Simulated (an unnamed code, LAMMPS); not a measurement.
# Glassy 77P2O5-23MgO (mol %) (76 atoms): cost and accuracy of settings, part 3 of 3

Aim: see how far forces, energy, pressure and gap of glassy 77P2O5-23MgO (mol %) (76 atoms) move when the settings change, and what each change costs. A setting counts as converged where the r.m.s. difference of forces stays under 1 % of the r.m.s. force.

unnamed code; Kohn-Sham DFT, PBE, PAW (set soft_2), plane waves.

The cell: 20 P, 3 Mg and 53 O. The quench rate of 20 K/ps is orders of magnitude faster than experiment. The network of bonds at the start is that of the classical potential that made the cell. The Brillouin zone is sampled at Γ only, in a cell whose shortest periodic width is 10 Å.

So far, gap on the k-mesh (eV): step 9 (the reference in detail) 1.09. Also density (g/cm³): step 9 2.49.

**10. Structure statistics**

Bonds and neighbours are counted at the geometry of the runs.

Density 2.49 g/cm³, 13.53 Å³ an atom.

g(r), total and by pair (bins of 0.2 Å):

| r (Å) | total | O-O | O-P | O-Mg | P-P | P-Mg | Mg-Mg |
| --- | --- | --- | --- | --- | --- | --- | --- |
| 1.40 | 1.10 | 0.00 | 3.02 | 0.00 | 0.00 | 0.00 | 0.00 |
| 1.60 | 3.48 | 0.00 | 9.50 | 0.00 | 0.00 | 0.00 | 0.00 |
| 1.80 | 0.27 | 0.00 | 0.75 | 0.00 | 0.00 | 0.00 | 0.00 |
| 2.00 | 0.34 | 0.00 | 0.00 | 6.22 | 0.00 | 0.00 | 0.00 |
| 2.20 | 0.12 | 0.11 | 0.00 | 1.14 | 0.00 | 0.00 | 0.00 |
| 2.40 | 1.54 | 3.17 | 0.00 | 0.00 | 0.00 | 0.00 | 0.00 |
| 2.60 | 1.46 | 2.91 | 0.11 | 0.00 | 0.00 | 0.00 | 0.00 |
| 2.80 | 0.40 | 0.63 | 0.24 | 0.00 | 0.00 | 0.00 | 0.00 |
| 3.00 | 0.68 | 0.78 | 0.08 | 0.00 | 3.98 | 0.00 | 0.00 |
| 3.20 | 0.84 | 0.79 | 0.67 | 0.25 | 2.22 | 2.03 | 0.00 |
| 3.40 | 0.84 | 0.91 | 0.76 | 0.92 | 0.17 | 2.91 | 0.00 |
| 3.60 | 1.19 | 0.74 | 1.90 | 1.19 | 0.16 | 2.18 | 6.75 |
| 3.80 | 1.07 | 0.65 | 1.96 | 0.18 | 0.43 | 0.00 | 0.00 |
| 4.00 | 1.23 | 0.73 | 1.98 | 1.26 | 0.91 | 0.83 | 0.00 |
| 4.20 | 1.09 | 0.85 | 1.25 | 1.92 | 1.40 | 0.40 | 5.20 |
| 4.40 | 1.00 | 1.06 | 0.71 | 1.83 | 1.48 | 1.06 | 0.00 |
| 4.60 | 1.06 | 1.31 | 0.71 | 1.11 | 1.34 | 0.32 | 0.00 |
| 4.80 | 1.14 | 1.56 | 0.67 | 0.67 | 1.33 | 0.31 | 0.00 |

Bonds by pair of elements; cutoffs follow the first minimum of g(r), held within bounds set by covalent radii, and pairs that aren't listed don't count as bonded:

| pair A-B | cutoff (Å) | bonds | mean length (Å) | spread (Å) | shortest (Å) | B about A | A about B |
| --- | --- | --- | --- | --- | --- | --- | --- |
| O-P | 2.11 | 83 | 1.56 | 0.076 | 1.46 | 1.57 | 4.15 |
| O-Mg | 2.52 | 12 | 2.04 | 0.044 | 1.97 | 0.226 | 4 |

How many atoms have how many bonded neighbours:

| element | mean | 1 | 2 | 4 | 5 | 6 |
| --- | --- | --- | --- | --- | --- | --- |
| Mg | 4 | 0 | 0 | 3 | 0 | 0 |
| O | 1.79 | 11 | 42 | 0 | 0 | 0 |
| P | 4.15 | 0 | 0 | 18 | 1 | 1 |

Oxygen atoms by the number of network formers (Si, P, Ge, B, Al, As, Ga) bound to them:

| network formers bound to O | O atoms | per cent |
| --- | --- | --- |
| 0 | 0 | 0 |
| 1 | 23 | 43.4 |
| 2 | 30 | 56.6 |

Network units: each former by its oxygen neighbours and how many of them bridge to another former:

| former | O neighbours | bridging O | atoms |
| --- | --- | --- | --- |
| P | 4 | 2 | 7 |
| P | 4 | 3 | 9 |
| P | 4 | 4 | 2 |
| P | 5 | 5 | 1 |
| P | 6 | 6 | 1 |

Rings of the network by King's shortest-path rule, up to 12 atoms, one path for each pair of neighbours; H, halogens, alkali and alkaline-earth atoms are left out, and the last column divides by all other atoms, bonded or not:

| ring size (atoms) | rings | per network atom |
| --- | --- | --- |
| 8 | 3 | 0.041 |
| 10 | 2 | 0.027 |
| 12 | 5 | 0.068 |

For some of the pairs, g(r) has its first main peak near 2.5 Å (O-O), 1.5 Å (O-P), 2.0 Å (O-Mg), 3.1 Å (P-P) and 3.5 Å (P-Mg). With the cutoffs above, all Mg atoms have 4, 79 % of O atoms have 2 and 90 % of P atoms have 4 bonded neighbours. 57 % of the oxygens bridge two formers (P) and 43 % are non-bridging. The commonest P unit has 4 oxygens, 3 of them shared with other formers (9 of 20 atoms). Rings of 12 atoms are the most common (50 % of those counted); sizes run from 8 to 12, where the search stops.

The surroundings of O62, which has 1 bonded neighbour where the commonest count for O is 2, nearest first, numbered as they follow in the input and with coordinates relative to it.

| atom | x | y | z | distance (Å) | bonds | Fx | Fy | Fz (eV/Å) |
| --- | --- | --- | --- | --- | --- | --- | --- | --- |
| O62 | 0.00 | 0.00 | 0.00 | 0.00 | 1 | -0.06 | -1.55 | 0.13 |
| P8 | -0.07 | 0.84 | -1.20 | 1.47 | 4 | 5.34 | 4.45 | 2.59 |
| O64 | -1.50 | 1.40 | -1.43 | 2.50 | 2 | -4.09 | -0.57 | -0.23 |
| O39 | 0.65 | 2.20 | -1.16 | 2.57 | 1 | 0.16 | -0.77 | -0.10 |
| O29 | 0.28 | 0.21 | -2.54 | 2.57 | 2 | 0.12 | -0.99 | 0.55 |
| O65 | -2.39 | -0.21 | 0.97 | 2.59 | 2 | -0.08 | -0.40 | 0.13 |
| P4 | -1.53 | -0.05 | 2.18 | 2.66 | 4 | -2.44 | 1.46 | 0.06 |
| O48 | -0.94 | 1.36 | 2.34 | 2.87 | 2 | 1.42 | 1.19 | -0.10 |
| O58 | -0.61 | -1.28 | 2.54 | 2.91 | 2 | 1.29 | -0.63 | -0.68 |

The column of bonds counts only the pairs O-P within 2.11 Å, O-Mg within 2.52 Å; other neighbours, such as metal atoms beside each other in a compound, aren't counted, and periodic images can show an atom twice.

**11. Results**

| Property | Result |
| --- | --- |
| free energy per atom | -670.6319 eV/atom |
| pressure | 2.108 GPa |
| r.m.s. force component | 1.724 eV/Å |
| gap (highest filled to lowest empty level) | 1.088 eV |
| wall time of the 5 DFT runs | 6.3 min |

In words: No finished run tests a higher cutoff or a denser k-mesh on its own, so convergence there is open. Of the numerical variants, support functions medium (0.054 %) and cutoff 350 eV (0.45 %) stay within 1 % of the reference; cutoff 300 eV (3.2 %) lies over 1 %. The change to functional r2SCAN (500 eV) moves the forces by 240 meV/Å r.m.s. (14 %). At 76 atoms the run with support functions medium takes roughly 10.0 times the time of plane waves (whose run also made extra analyses, so the like-for-like ratio is larger), in 15 SCF cycles against 10. In energy the support functions at preset levels lie below plane waves at 420 eV. Their grid holds more waves than that cutoff, so part of the difference is likely the reference's own basis error.

Between filled and empty levels lie 1.09 eV (at Γ alone); a semilocal functional tends to put such gaps too low. In a disordered cell it changes from sample to sample, and tail or defect levels can set it. With the cutoffs above, all Mg atoms have 4, 79 % of O atoms have 2 and 90 % of P atoms have 4 bonded neighbours. 57 % of the oxygens bridge two formers (P) and 43 % are non-bridging.

Caveats: The force components of 1.7 eV/Å r.m.s. hold both thermal displacement and the mismatch between the potential that made the cell and DFT. The stress is far from hydrostatic: its diagonal is 4.6, -0.5, 2.2 GPa, compression counted positive. The pressure of 2.1 GPa is that of one thermal frame, in which the classical model's bond lengths enter as well as the volume, without the kinetic term.

Wall times in the study that this comes from, which may hold more runs than are used here (Mg3P20O53, 76 atoms), on shared hosts:

| program | run | level | k-mesh | cutoff | hardware | wall time |
| --- | --- | --- | --- | --- | --- | --- |
| unnamed code | SCF and DOS | PBE | 1×1×1 | 420 eV | 4 threads of Arm Neoverse N1 | 26 s |
| unnamed code | SCF and DOS (altered settings) | PBE | 1×1×1 | 300 eV | 4 threads of Arm Neoverse N1 | 16 s |
| unnamed code | SCF and DOS | PBE | 1×1×1 | 350 eV | 4 threads of Arm Neoverse N1 | 18 s |
| unnamed code | SCF and DOS | r2SCAN | 1×1×1 | 500 eV | 4 threads of Arm Neoverse N1 | 63 s |
| unnamed code | SCF and DOS | PBE, medium-accuracy support functions | 1×1×1 | 464 eV | 4 threads of Arm Neoverse N1 | 4.2 min |

[Hosts, paths, dates, database ids (printed as entryN), source tags and the programs' standing remarks are cut or masked in the printed files.]
